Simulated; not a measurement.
# Electroresistance of NbB2/GaN/NbC, part 3 of 3

Both polarities of the barrier in NbB2/GaN/NbC, relaxed and compared. The lower electrode is NbB2 AlB2(0001), the upper one NbC rock salt(111); the barrier is GaN zinc blende(111) (whole bilayers). In the first transport cell, after relaxation, the nearest pair of electrode and barrier is Nb–N at 2.09 Å, along the normal, at the lower face and Nb–Ga at 3.07 Å, at a slant, at the upper one. All share a net of side 3.11 Å, which strains the lower electrode by +0.0 %, the upper one by -2.3 % and the barrier by -3.3 %, against typed lattice constants near PBE's. The first steps treat the bulk electrodes alone.

PBE DFT, plane waves, PAW files (the session's first sound run).

So far. Step 7 (Relaxing the interfaces, polarity Ga face on the lower …): The largest force component on a free atom ends at 0.0082 eV/Å. The work functions of the outer faces are 6.21 and 6.79 eV. Step 8 (The open system: T(E), polarity Ga face on the lower …): At the Fermi level the transmission is 0.0014, as a zone mean for one spin on this coarse mesh. At the Fermi level the layers of this cell's barrier hold from 0.012 to 0.12 states an eV and atom.

### 9. Conductance on a fine mesh, polarity Ga face on the lower electrode, gap between the electrodes 13.19 Å

The conductance of the changed junction, on the mesh and energies of the first conductance run.

input.yaml reads:

```yaml
crystal:
  lattice:
    - [3.11, 0.0, 0.0]
    - [-1.555, 2.6933390058, 0.0]
    - [0.0, 0.0, 68.5308553215]
  atoms:
    - { symbol: Nb, position: [0.0, 0.0, 0.1021437711] }
    - { symbol: B, position: [0.33333333, 0.66666667, 0.1264380379] }
    - { symbol: B, position: [0.66666667, 0.33333333, 0.1264380379] }
    - { symbol: Nb, position: [0.0, 0.0, 0.1507323048] }
    - { symbol: B, position: [0.33333333, 0.66666667, 0.1750265716] }
    - { symbol: B, position: [0.66666667, 0.33333333, 0.1750265716] }
    - { symbol: Nb, position: [0.0, 0.0, 0.1993208385] }
    - { symbol: B, position: [0.33333333, 0.66666667, 0.2236151053] }
    - { symbol: B, position: [0.66666667, 0.33333333, 0.2236151053] }
    - { symbol: Nb, position: [0.0, 0.0, 0.2479093721] }
    - { symbol: B, position: [0.33333333, 0.66666667, 0.272203639] }
    - { symbol: B, position: [0.66666667, 0.33333333, 0.272203639] }
    - { symbol: Nb, position: [0.0, 0.0, 0.2964979058] }
    - { symbol: B, position: [0.33333333, 0.66666667, 0.3207921727] }
    - { symbol: B, position: [0.66666667, 0.33333333, 0.3207921727] }
    - { symbol: Nb, position: [0.0, 0.0, 0.3450864395] }
    - { symbol: B, position: [0.33333333, 0.66666667, 0.3693807063] }
    - { symbol: B, position: [0.66666667, 0.33333333, 0.3693807063] }
    - { symbol: Nb, position: [0.0, 0.0, 0.3936749732] }
    - { symbol: B, position: [0.33333333, 0.66666667, 0.41796924] }
    - { symbol: B, position: [0.66666667, 0.33333333, 0.41796924] }
    - { symbol: Nb, position: [0.0, 0.0, 0.440384758] }
    - { symbol: Ga, position: [0.33333333, 0.66666667, 0.4739081282] }
    - { symbol: "N", position: [0.0, 0.0, 0.4850529484] }
    - { symbol: Ga, position: [0.0, 0.0, 0.5135748782] }
    - { symbol: "N", position: [0.66666667, 0.33333333, 0.5238738697] }
    - { symbol: Ga, position: [0.66666667, 0.33333333, 0.552473529] }
    - { symbol: "N", position: [0.33333333, 0.66666667, 0.5627490672] }
    - { symbol: Ga, position: [0.33333333, 0.66666667, 0.5914192015] }
    - { symbol: "N", position: [0.0, 0.0, 0.6018206834] }
    - { symbol: Nb, position: [0.0, 0.0, 0.63280153] }
    - { symbol: C, position: [0.33333333, 0.66666667, 0.648801907] }
    - { symbol: Nb, position: [0.66666667, 0.33333333, 0.6679599318] }
    - { symbol: C, position: [0.0, 0.0, 0.6871179565] }
    - { symbol: Nb, position: [0.33333333, 0.66666667, 0.7062759813] }
    - { symbol: C, position: [0.66666667, 0.33333333, 0.725434006] }
    - { symbol: Nb, position: [0.0, 0.0, 0.7445920308] }
    - { symbol: C, position: [0.33333333, 0.66666667, 0.7637500556] }
    - { symbol: Nb, position: [0.66666667, 0.33333333, 0.7829080803] }
    - { symbol: C, position: [0.0, 0.0, 0.8020661051] }
    - { symbol: Nb, position: [0.33333333, 0.66666667, 0.8212241298] }
    - { symbol: C, position: [0.66666667, 0.33333333, 0.8403821546] }
    - { symbol: Nb, position: [0.0, 0.0, 0.8595401794] }
    - { symbol: C, position: [0.33333333, 0.66666667, 0.8786982041] }
    - { symbol: Nb, position: [0.66666667, 0.33333333, 0.8978562289] }
kpoints:
  mp_grid: { grid: [12, 12, 1] }
scf:
  occupations: { method: fermi_dirac, width: 0.1 }
  max_iter: 150
hamiltonian:
  xc: pbe
output:
  transmission:
    kmesh: [30, 30]
    e_range: [-0.26, 0.27]
    de: 0.0375
    leads: [[9, 12], [37, 39]]
```

On the command line:

```console
$ dft run input.yaml --threads 4 --pin off --max-ram 12288MiB --backend cpu --events-out ev --progress --plain --runs-dir out
```

It took 2.5 min on 4 threads of Intel Xeon 6975P-C (Granite Rapids), shared host; peak memory 3.7 GiB; 8.9 min of CPU time.

Numbers from this step:

One spin. Table of transmission, zone mean by energy, zero at the Fermi level:

```tsv
energy (eV)	transmission, zone mean
-0.260	0.00289
-0.223	9.4e-4
-0.185	5.8e-4
-0.147	9.2e-4
-0.110	0.00323
-0.072	0.00134
-0.035	0.00153
0.003	0.00138
0.040	0.00190
0.077	0.00136
0.115	0.00217
0.152	0.00270
0.190	0.00159
0.228	0.00172
0.265	0.00134
```

One spin. Table of open channels, zone mean by energy, zero at the Fermi level:

```tsv
energy (eV)	lower lead	upper lead
-0.260	1.14	1.10
-0.223	1.19	1.11
-0.185	1.20	1.13
-0.147	1.31	1.14
-0.110	1.31	1.14
-0.072	1.31	1.14
-0.035	1.33	1.2
0.003	1.35	1.21
0.040	1.35	1.21
0.077	1.36	1.23
0.115	1.42	1.25
0.152	1.47	1.26
0.190	1.46	1.27
0.228	1.50	1.27
0.265	1.60	1.28
```

Transmission over k1 and k2. At 0.0025 eV from the Fermi level.

Ten even steps from '_' (0.00 × 1e-2) to '@' (1.70 × 1e-2), each cell a mean:
```
__________..________________________________________________
__________++______________==________________________________
__________....____________--________________________________
____..++______..__________....____**..______________________
____________......__________::__....________________________
______________..**::________..%%::__________________________
__________________%%==::____==@@..__________________________
__________________..**++::__==++++__________________________
____....______________--........--________________--________
______==..__....__..--..::______....::--..__..::..==________
________________**@@**==..__________::++++%%##______________
__________::__::..__..==::..________::::==::__..::____::____
__________==..______________--__......::____________..--..__
____________________________++==--__--==++__________________
____________________________::%%++____==++++________________
____________________________..@@..______..++++..____________
__________________________..::..::__________--__::..________
__________________________==____..____________::____..--____
__________________________::______..____________..____::____
__________________________________**______________**________
____________________________________..____________..________
____________________________________________________________
```
Columns: k1 (b1) from -0.5 to 0.467; rows upwards: k2 (b2) from -0.5 to 0.467.

G = 1.8e12 S/m² (1/G = 0.555 Ω µm²), 0.93 times the step before of this kind, a change inside the error estimates. The largest error estimate is 95 %, from the leads' potential steps. In the worse lead the potential repeats within 33 meV, which the program flags as too much for a lead, so G carries that doubt.

### 10. Electroresistance

This step: Tunnel electroresistance (G_up - G_down) / G_down from the conductances of both polarities, PBE DFT, plane waves, PAW files.

No new run: the two polarities are divided.

Numbers from this step:

- conductance, first polarity (S/m²): 1.93e12
- conductance, second polarity (S/m²): 1.80e12
- electroresistance: 7.2 %

The two conductances carry error estimates of up to 64 % and 95 %, which the ratio inherits.

### 11. A repeat with changed settings

This step: PBE DFT, plane waves, PAW files; ballistic transmission by layer matching between semi-infinite leads; changed: magnetization.spin_polarized = [1, 2].

System of this step: NbB2/GaN/NbC. The cell holds 45 atoms: 16 Nb, 14 B, 4 N, 4 Ga and 7 C. Its edges and angles: a = 3.110 Å, b = 3.110 Å, c = 68.820 Å, α = 90.0°, β = 90.0°, γ = 120.0°. Regions: left electrode, 22 atoms (8 Nb and 14 B); barrier, 8 atoms (4 N and 4 Ga); right electrode, 15 atoms (8 Nb and 7 C). Vacuum lies along c.

The setting was drawn as a possible misstep, on purpose. Where the input is shown as a difference, that is against the step before, not the twin.

input.yaml reads:

```yaml
crystal:
  lattice:
    - [3.11, 0.0, 0.0]
    - [-1.555, 2.6933390058, 0.0]
    - [0.0, 0.0, 68.8195288789]
  atoms:
    - { symbol: Nb, position: [0.0, 0.0, 0.1017153142] }
    - { symbol: B, position: [0.33333333, 0.66666667, 0.1259076751] }
    - { symbol: B, position: [0.66666667, 0.33333333, 0.1259076751] }
    - { symbol: Nb, position: [0.0, 0.0, 0.1501000361] }
    - { symbol: B, position: [0.33333333, 0.66666667, 0.1742923971] }
    - { symbol: B, position: [0.66666667, 0.33333333, 0.1742923971] }
    - { symbol: Nb, position: [0.0, 0.0, 0.1984847581] }
    - { symbol: B, position: [0.33333333, 0.66666667, 0.2226771191] }
    - { symbol: B, position: [0.66666667, 0.33333333, 0.2226771191] }
    - { symbol: Nb, position: [0.0, 0.0, 0.2468694801] }
    - { symbol: B, position: [0.33333333, 0.66666667, 0.2710618411] }
    - { symbol: B, position: [0.66666667, 0.33333333, 0.2710618411] }
    - { symbol: Nb, position: [0.0, 0.0, 0.2952542021] }
    - { symbol: B, position: [0.33333333, 0.66666667, 0.3194465631] }
    - { symbol: B, position: [0.66666667, 0.33333333, 0.3194465631] }
    - { symbol: Nb, position: [0.0, 0.0, 0.3436389241] }
    - { symbol: B, position: [0.33333333, 0.66666667, 0.3678312851] }
    - { symbol: B, position: [0.66666667, 0.33333333, 0.3678312851] }
    - { symbol: Nb, position: [0.0, 0.0, 0.392023646] }
    - { symbol: B, position: [0.33333333, 0.66666667, 0.416216007] }
    - { symbol: B, position: [0.66666667, 0.33333333, 0.416216007] }
    - { symbol: Nb, position: [0.0, 0.0, 0.4393139627] }
    - { symbol: "N", position: [0.0, 0.0, 0.4696792016] }
    - { symbol: Ga, position: [0.33333333, 0.66666667, 0.4802847572] }
    - { symbol: "N", position: [0.33333333, 0.66666667, 0.5085677777] }
    - { symbol: Ga, position: [0.66666667, 0.33333333, 0.5191027666] }
    - { symbol: "N", position: [0.66666667, 0.33333333, 0.5472970688] }
    - { symbol: Ga, position: [0.0, 0.0, 0.5578747707] }
    - { symbol: "N", position: [0.0, 0.0, 0.5861156054] }
    - { symbol: Ga, position: [0.33333333, 0.66666667, 0.5977590942] }
    - { symbol: Nb, position: [0.66666667, 0.33333333, 0.634014469] }
    - { symbol: C, position: [0.0, 0.0, 0.6502750586] }
    - { symbol: Nb, position: [0.33333333, 0.66666667, 0.6693527223] }
    - { symbol: C, position: [0.66666667, 0.33333333, 0.6884303859] }
    - { symbol: Nb, position: [0.0, 0.0, 0.7075080495] }
    - { symbol: C, position: [0.33333333, 0.66666667, 0.7265857132] }
    - { symbol: Nb, position: [0.66666667, 0.33333333, 0.7456633768] }
    - { symbol: C, position: [0.0, 0.0, 0.7647410404] }
    - { symbol: Nb, position: [0.33333333, 0.66666667, 0.7838187041] }
    - { symbol: C, position: [0.66666667, 0.33333333, 0.8028963677] }
    - { symbol: Nb, position: [0.0, 0.0, 0.8219740313] }
    - { symbol: C, position: [0.33333333, 0.66666667, 0.841051695] }
    - { symbol: Nb, position: [0.66666667, 0.33333333, 0.8601293586] }
    - { symbol: C, position: [0.0, 0.0, 0.8792070222] }
    - { symbol: Nb, position: [0.33333333, 0.66666667, 0.8982846858] }
kpoints:
  mp_grid: { grid: [12, 12, 1] }
scf:
  occupations: { method: fermi_dirac, width: 0.1 }
  max_iter: 150
hamiltonian:
  xc: pbe
output:
  transmission:
    kmesh: [12, 12]
    e_range: [-2, 3]
    de: 0.1
    leads: [[9, 12], [37, 39]]
  dos: { projected: true, e_range: [-6, 5], de: 0.05 }
  write_potential: true
  write_density: true
  volumetric_format: npy
magnetization:
  spin_polarized: [1, 2]
```

Wall time 0.02 s (4 threads); peak memory 0.03 GiB.

The input was rejected at the start.

The program's message: “Error: YAML parse error: error: line 70 column 19: expected string scalar”

The change that led to it: magnetization.spin_polarized = [1, 2].

### 12. Summary of results

```json
{"conductance, N face on the lower electrode": "1.9e12 S/m²", "conductance, Ga face on the lower electrode": "1.8e12 S/m²"}
```

What this shows: The two polarities differ in conductance by a factor of 1.1, which is small. The polarity here is that of growth: the two cells are two junctions, and whether a field could switch one into the other isn't tested. The distance between the electrodes differs too: it is 13.40 against 13.19 Å. The program's largest error estimate on these conductances is 95 %, from the leads' potential steps, in the run that gave 1.8e12 S/m², so that value may be off by a large factor, and what is derived from it shares the doubt. In 2 of these 2 runs a lead's potential steps by more than 25 meV, which the program flags as too much. No spin-orbit coupling, phonons, disorder or image charges enter; the interfaces are ordered, one cell wide and lattice-matched by strain. Semilocal gaps are too small, which can bring a band edge of the barrier nearer to the Fermi level than it is.

[Logs are printed without paths, hosts, clocks, repeated set-up lines and the standing remarks that a program may print on its own settings, such as how far it seeks lower states.]

[Hosts, paths, dates, database ids (printed as entryN), source tags and the programs' standing remarks are cut or masked in the printed files.]
